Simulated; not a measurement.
A series of runs on Ge2WN4 (monolayer).

The cell holds 7 atoms: 1 W, 4 N and 2 Ge. Its edges and angles: a = 3.023 Å, b = 3.023 Å, c = 38.000 Å, α = 90.0°, β = 90.0°, γ = 120.0°. Vacuum lies along c.

```xyz
7
Lattice="3.0226 0.0000 0.0000 -1.5113 2.6176 0.0000 0.0000 0.0000 38.0000" Properties=species:S:1:pos:R:3
W     0.0000    0.0000   19.0000
N     0.0000    1.7451   20.2170
N     0.0000    1.7451   17.7830
Ge    0.0000    1.7451   22.0945
Ge    0.0000    1.7451   15.9055
N     1.5113    0.8725   22.7096
N     1.5113    0.8725   15.2904
```

The structure was relaxed with PBE. The runs that relaxed it are not among those shown. Spin-orbit coupling is left out unless a run names it.

G0W0 on PBE, 6×6×1 mesh, PAW set soft_1 files, bands and screening cutoff raised together. Program: an electronic-structure code.

| run | 1000 / bands | G0W0 gap (eV) |
| --- | --- | --- |
| 688 bands, 97.5 eV | 1.453 | 1.896 |
| 197 bands, 39 eV | 5.076 | 1.920 |
| 89 bands, 19.5 eV | 11.24 | 2.003 |

Question: Fit the values against 1000 / bands by a straight line and predict the withheld run, 388 bands, 65 eV (1000 / bands = 2.577). How good is the prediction?

Least squares: the means are x = 5.922 and y = 1.940 eV; Σ(x − x̄)(y − ȳ) = 0.5485 and Σ(x − x̄)² = 48.92, so the slope is 0.01121.

G0W0: 1.873 +0.01121 x eV, with an r.m.s. residual of 0.007 eV. It predicts 1.902 eV; the run gave 1.882 eV, a miss of −0.020 eV, 17 % of the range of the series. The form is too simple for this series.

With all rows in place the slope between neighbours lies between -0.01216 and +0.015, so the series is no line and its intercept is not to be trusted.

Limits: not at the basis limit; coarse mesh for a sheet; no spin-orbit coupling.

[Paths, hosts, dates, memory and timing lines, banners, echoed tables and standing remarks are left out of the program output.]

Wall times in the study that this comes from, which may hold more runs than are used here (G0W0, PBE, Ge2WN4, 7 atoms, k-mesh 6×6×1, cutoff 420 eV, contour deformation), all on 4 threads of Arm Neoverse V1, shared host:

| empty bands | screening cutoff | wall time |
| --- | --- | --- |
| 357 | 65 eV | 4.2 min |
| 166 | 39 eV | 69 s |
| 58 | 19.5 eV | 28 s |
| 657 | 97.5 eV | 17 min |

[Logs are printed without paths, hosts, clocks, repeated set-up lines and the standing remarks that a program may print on its own settings, such as how far it seeks lower states.]

[Runs of the session that timed out or met a known fault of the program may be left out.]

[Cells called generated may have been cut or substituted from an entry of the Crystallography Open Database or the Materials Project.]

[Hosts, paths, dates, database ids (printed as entryN), source tags and the programs' standing remarks are cut or masked in the printed files.]
